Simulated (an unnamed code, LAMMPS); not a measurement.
# Glassy 76SiO2-9BaO-7SrO-4Li2O-4ZrO2 (mol %) (128 atoms): cost and accuracy of settings, part 2 of 2

One fixed geometry of glassy 76SiO2-9BaO-7SrO-4Li2O-4ZrO2 (mol %) (128 atoms) is solved on a ladder of settings. A setting counts as converged where the r.m.s. difference of forces stays under 1 % of the r.m.s. force.

unnamed code; Kohn-Sham DFT, PBE, PAW (set soft_2), plane waves.

The cell: 34 Si, 4 Ba, 3 Sr, 4 Li, 2 Zr and 81 O. The quench rate of 300 K/ps is many orders above laboratory rates. The network of bonds at the start is that of the classical potential that made the cell. Sampling is at Γ alone, for a cell whose shortest periodic width is 12 Å. Spin–orbit coupling is left out.

So far. Step 8 (Functional revPBE): Forces differ from the reference by 47 meV/Å r.m.s., 5.0 % of their size; the pressure by +2.3 GPa and the gap by +0.15 eV. Step 9 (Dispersion D3(BJ)+ATM): Forces differ from the reference by 7.3 meV/Å r.m.s., 0.77 % of their size; the pressure by -1.5 GPa.

### Step 12. Distances and neighbours

These statistics describe the geometry on which the runs were made.

Density 2.93 g/cm³, 14.50 Å³ an atom.

g(r), total and by pair (bins of 0.2 Å):

```tsv
r (Å)	total	O-O	O-Si	O-Ba	O-Li	O-Sr	O-Zr
1.50	1.54	0.00	4.59	0.00	0.00	0.00	0.00
1.70	3.17	0.00	9.42	0.00	0.00	0.00	0.00
1.90	0.10	0.00	0.00	0.00	2.43	0.00	0.00
2.10	0.35	0.00	0.00	0.00	3.76	0.00	10.26
2.30	0.05	0.00	0.00	0.00	0.46	0.00	1.76
2.50	1.24	2.81	0.00	0.00	0.72	2.83	0.00
2.70	1.69	3.79	0.00	2.20	0.00	2.13	0.00
2.90	0.53	0.65	0.06	3.04	0.27	1.42	0.00
3.10	1.01	0.66	0.27	1.99	0.71	0.95	0.00
3.30	0.60	0.51	0.39	0.84	1.25	0.83	0.00
3.50	1.01	0.83	1.28	0.73	0.92	0.51	1.11
3.70	0.90	0.53	1.31	0.98	1.33	0.23	1.01
3.90	1.10	0.75	1.75	0.75	1.04	0.79	0.60
4.10	1.21	0.84	1.90	0.55	1.09	0.90	1.35
4.30	1.13	0.77	1.55	1.23	1.60	1.14	2.22
4.50	0.97	0.98	0.76	0.68	1.37	1.21	2.24
4.70	0.99	1.05	0.73	1.55	0.93	1.48	0.82
4.90	1.04	1.46	0.66	1.15	0.66	1.90	0.58
5.10	1.09	1.45	0.69	1.76	0.70	1.16	0.72
5.30	0.95	1.19	0.68	1.21	0.65	0.76	0.49
5.50	0.96	0.90	1.04	0.84	0.74	0.80	0.30
5.70	0.95	0.91	0.90	0.63	0.77	0.56	0.42
5.90	0.94	0.76	1.14	0.52	1.11	0.78	1.17
```

Bonds by pair of elements; cutoffs follow the first minimum of g(r), held within bounds set by covalent radii, and pairs that aren't listed don't count as bonded:

```tsv
pair A-B	cutoff (Å)	bonds	mean length (Å)	spread (Å)	shortest (Å)	B about A	A about B
O-Si	2.08	136	1.61	0.037	1.53	1.68	4
O-Ba	3.29	28	2.90	0.158	2.61	0.346	7
O-Li	2.38	12	2.03	0.093	1.90	0.148	3
O-Sr	3.05	16	2.70	0.174	2.42	0.198	5.33
O-Zr	2.82	12	2.13	0.079	2.04	0.148	6
```

The cutoff for O-Sr falls short of the minimum of g(r), so counts run low and odd coordinations can be artefacts.

How many atoms have how many bonded neighbours:

```tsv
element	mean	2	3	4	5	6	7	8
Ba	7	0	0	0	0	1	2	1
Li	3	1	2	1	0	0	0	0
O	2.52	44	32	5	0	0	0	0
Si	4	0	0	34	0	0	0	0
Sr	5.33	0	0	0	2	1	0	0
Zr	6	0	0	0	0	2	0	0
```

Bond angles, per cent of each kind in bins of 5°:

```tsv
angle (°)	O-Si-O	O-Ba-O	Si-O-Si	Ba-O-Si	O-Sr-O
50–55	0.0	8.2	0.0	0.0	5.7
55–60	0.0	2.4	0.0	0.0	2.9
60–65	0.0	1.2	0.0	0.0	0.0
65–70	0.0	5.9	0.0	0.0	0.0
70–75	0.0	4.7	0.0	0.0	8.6
75–80	0.0	5.9	0.0	0.0	5.7
80–85	0.0	9.4	0.0	2.6	8.6
85–90	0.0	5.9	0.0	12.8	5.7
90–95	1.0	5.9	0.0	10.3	5.7
95–100	3.9	5.9	0.0	15.4	11.4
100–105	14.2	4.7	0.0	7.7	5.7
105–110	37.3	2.4	0.0	7.7	2.9
110–115	28.9	4.7	0.0	17.9	8.6
115–120	11.3	5.9	0.0	7.7	5.7
120–125	2.0	2.4	1.8	7.7	2.9
125–130	1.5	4.7	3.6	2.6	2.9
130–135	0.0	0.0	1.8	2.6	0.0
135–140	0.0	5.9	12.7	0.0	5.7
140–145	0.0	1.2	10.9	0.0	2.9
145–150	0.0	1.2	14.5	2.6	2.9
150–155	0.0	2.4	18.2	0.0	0.0
155–160	0.0	4.7	16.4	0.0	5.7
160–165	0.0	1.2	5.5	2.6	0.0
165–170	0.0	3.5	5.5	0.0	0.0
170–175	0.0	0.0	7.3	0.0	0.0
175–180	0.0	0.0	1.8	0.0	0.0
```

Bond angles (no mean is given where the spread exceeds 20°):

```tsv
angle	count	mean (°)	spread (°)
O-Si-O	204	109	5.7
O-Ba-O	85	-	-
Si-O-Si	55	151	12.3
Ba-O-Si	39	108	16.4
O-Sr-O	35	-	-
```

Oxygen atoms by the number of network formers (Si, P, Ge, B, Al, As, Ga) bound to them:

```tsv
network formers bound to O	O atoms	per cent
0	0	0
1	26	32.1
2	55	67.9
```

Network units: each former by its oxygen neighbours and how many of them bridge to another former:

```tsv
former	O neighbours	bridging O	atoms
Si	4	1	1
Si	4	2	5
Si	4	3	13
Si	4	4	15
```

Bond length by coordination (bonds to H left out):

```tsv
element	coordination	atoms	mean bond length (Å)
Ba	6	1	2.88
Ba	7	2	2.93
Ba	8	1	2.85
Li	2	1	1.98
Li	3	2	2.03
Li	4	1	2.05
O	2	44	1.68
O	3	32	2.06
O	4	5	2.42
Sr	5	2	2.74
Sr	6	1	2.64
```

Rings of the network by King's shortest-path rule, up to 12 atoms, one path for each pair of neighbours; H, halogens, alkali and alkaline-earth atoms are left out, and the last column divides by all other atoms, bonded or not:

```tsv
ring size (atoms)	rings	per network atom
4	2	0.017
6	3	0.026
8	4	0.034
10	9	0.077
12	19	0.162
```

For some of the pairs, g(r) has its first main peak near 2.6 Å (O-O), 1.6 Å (O-Si), 2.9 Å (O-Ba), 2.0 Å (O-Li), 2.6 Å (O-Sr) and 2.1 Å (O-Zr). The O-Si-O angle averages 109° with a spread of 6°. Counting bonds to Si alone, not to Zr, 68 % of the oxygens join two of these atoms and 32 % one. The commonest Si unit has 4 oxygens, 4 of them shared with other formers (15 of 34 atoms). Rings of 12 atoms are the most common (51 % of those counted); sizes run from 4 to 12, where the search stops.

A closer look about O87, which bears the longest force: 15 atoms, nearest first, numbered in the order of the input, with positions taken from that point.

```tsv
atom	x	y	z	distance (Å)	bonds	Löwdin charge (e)	Fx	Fy	Fz (eV/Å)
O87	0.00	0.00	0.00	0.00	4	-1.02	-2.38	-2.20	0.77
Si25	1.06	1.08	-0.33	1.55	4	1.63	0.17	0.76	-0.76
Li43	1.49	-1.37	0.49	2.09	3	0.77	0.45	0.21	-0.62
O56	2.46	0.62	0.16	2.54	4	-1.00	2.57	-0.65	1.10
Sr40	-1.72	-1.77	0.78	2.59	6	1.78	-0.69	0.16	1.75
O94	0.86	1.35	-2.05	2.60	3	-0.77	-0.15	0.26	-0.17
O93	0.92	2.67	0.04	2.82	3	-0.77	-0.48	0.53	-0.39
Ba35	-2.40	-0.02	-1.80	3.00	8	1.86	-0.79	1.41	-0.33
O51	1.87	-0.87	-2.72	3.42	2	-0.81	0.33	-0.59	-0.18
Si9	0.91	0.24	-3.29	3.42	4	1.76	0.03	-0.21	-0.31
O86	-1.49	2.67	-1.74	3.52	3	-0.82	1.57	-0.38	0.09
O114	2.44	-2.47	-0.78	3.56	3	-1.00	-0.90	-0.75	1.51
O122	0.34	-2.68	2.42	3.63	3	-0.86	0.28	1.69	-1.83
O106	-1.87	-2.79	-1.60	3.72	4	-1.03	1.63	0.60	0.92
O49	-0.51	-0.47	-3.71	3.77	3	-0.84	-1.11	-0.26	0.34
```

The column of bonds counts only the pairs O-Si within 2.08 Å, O-Ba within 3.29 Å, O-Li within 2.38 Å, O-Sr within 3.05 Å, O-Zr within 2.82 Å; other neighbours, such as metal atoms beside each other in a compound, aren't counted, and periodic images can show an atom twice.

### Step 13. Outcome

| Property | Result |
| --- | --- |
| free energy per atom | -869.8543 eV/atom |
| pressure | 4.523 GPa |
| r.m.s. force component | 0.9465 eV/Å |
| gap (highest filled to lowest empty level) | 2.813 eV |
| wall time of the 7 DFT runs | 2.8 min |

**Reading.** No finished run tests a higher cutoff or a denser k-mesh on its own, so convergence there is open. Of the numerical variants, support functions low (0.077 %) stays within 1 % of the reference; cutoff 300 eV (1.9 %) and cutoff 250 eV (16 %) lie over 1 %. Among the changes of functional, dispersion, potentials or spin set against this reference, functional r2SCAN (500 eV) moves the forces most, by 146 meV/Å r.m.s. (15 %). At 128 atoms the run with support functions low takes roughly 5.3 times the time of plane waves (whose run also made extra analyses, so the like-for-like ratio is larger), in 14 SCF cycles against 9. Differences between support functions and plane waves include what basis error the plane-wave run still has.

The highest filled and lowest empty levels differ by 2.81 eV (at Γ alone); a semilocal functional tends to put such gaps too low. In a disordered cell it changes from sample to sample, and tail or defect levels can set it.

**Limits.** The geometry was minimised with a classical potential after classical dynamics and isn't relaxed at this level: its force components are 0.95 eV/Å r.m.s. The pressure of 4.5 GPa belongs to a cell and atoms that aren't relaxed at this level.

Wall times in the study that this comes from, which may hold more runs than are used here (Ba4Sr3Li4Zr2Si34O81, 128 atoms), on shared hosts:

| program | run | level | k-mesh | cutoff | hardware | wall time |
| --- | --- | --- | --- | --- | --- | --- |
| unnamed code | SCF and DOS | PBE | 1×1×1 | 420 eV | 8 threads of Intel Xeon Platinum 8559C (Emerald Rapids) | 16 s |
| unnamed code | SCF and DOS (altered settings) | PBE | 1×1×1 | 300 eV | 8 threads of Intel Xeon Platinum 8559C (Emerald Rapids) | 9.7 s |
| unnamed code | SCF and DOS (altered settings) | PBE | 1×1×1 | 250 eV | 8 threads of Intel Xeon Platinum 8559C (Emerald Rapids) | 8 s |
| unnamed code | SCF and DOS | r2SCAN | 1×1×1 | 500 eV | 8 threads of Intel Xeon Platinum 8559C (Emerald Rapids) | 26 s |
| unnamed code | SCF and DOS | PBE, low-accuracy support functions | 1×1×1 | 420 eV | 8 threads of Intel Xeon Platinum 8559C (Emerald Rapids) | 85 s |
| unnamed code | SCF and DOS | revPBE | 1×1×1 | 420 eV | 8 threads of Intel Xeon Platinum 8559C (Emerald Rapids) | 11 s |
| unnamed code | SCF and DOS | PBE+D3(BJ) | 1×1×1 | 420 eV | 8 threads of Intel Xeon Platinum 8559C (Emerald Rapids) | 11 s |

[Logs are printed without paths, hosts, clocks, repeated set-up lines and the standing remarks that a program may print on its own settings, such as how far it seeks lower states.]

[Hosts, paths, dates, database ids (printed as entryN), source tags and the programs' standing remarks are cut or masked in the printed files.]
